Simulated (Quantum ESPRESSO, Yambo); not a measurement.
Planning a run of Quantum ESPRESSO 7.5 on HgIBr (1T monolayer (Janus)). The input:

```
&control
  calculation = 'nscf'
  prefix = 'x'
  outdir = 'o'
  pseudo_dir = 'pseudo'
/
&system
  ibrav = 0
  nat = 3
  ntyp = 3
  ecutwfc = 76.0
  nbnd = 345
  force_symmorphic = .true.
/
&electrons
  conv_thr = 1e-9
  electron_maxstep = 80
  diago_full_acc = .true.
  diago_thr_init = 5e-6
/
ATOMIC_SPECIES
  Hg 200.59 Hg.upf
  Br 79.904 Br.upf
  I 126.9 I.upf
CELL_PARAMETERS angstrom
  4.2644372439 0.0000000000 0.0000000000
  -2.1322186220 3.6931109861 0.0000000000
  0.0000000000 0.0000000000 15.0000000000
ATOMIC_POSITIONS crystal
  Hg 0.0000000000 0.0000000000 0.5049140679
  Br 0.3333333333 0.6666666667 0.6077912172
  I 0.6666666667 0.3333333333 0.3872947150
K_POINTS automatic
  6 6 1 0 0 0
```

```sh
OMP_NUM_THREADS=1 mpirun -n 4 pw.x -nk 4 -in pw.in > pw.out
```

Q: How long will it take on 4 MPI ranks of Arm Neoverse V1, shared host, and how much memory?

It took 4 min; on shared hardware allow 2 min to 8 min. Peak host memory was 2.4 GiB.

[Paths, hosts, dates, memory and timing lines, banners, echoed tables and standing remarks are left out of the program output.]

[Logs are printed without paths, hosts, clocks, repeated set-up lines and the standing remarks that a program may print on its own settings, such as how far it seeks lower states.]

[Runs of the session that timed out or met a known fault of the program may be left out.]

[Hosts, paths, dates, database ids (printed as entryN), source tags and the programs' standing remarks are cut or masked in the printed files.]
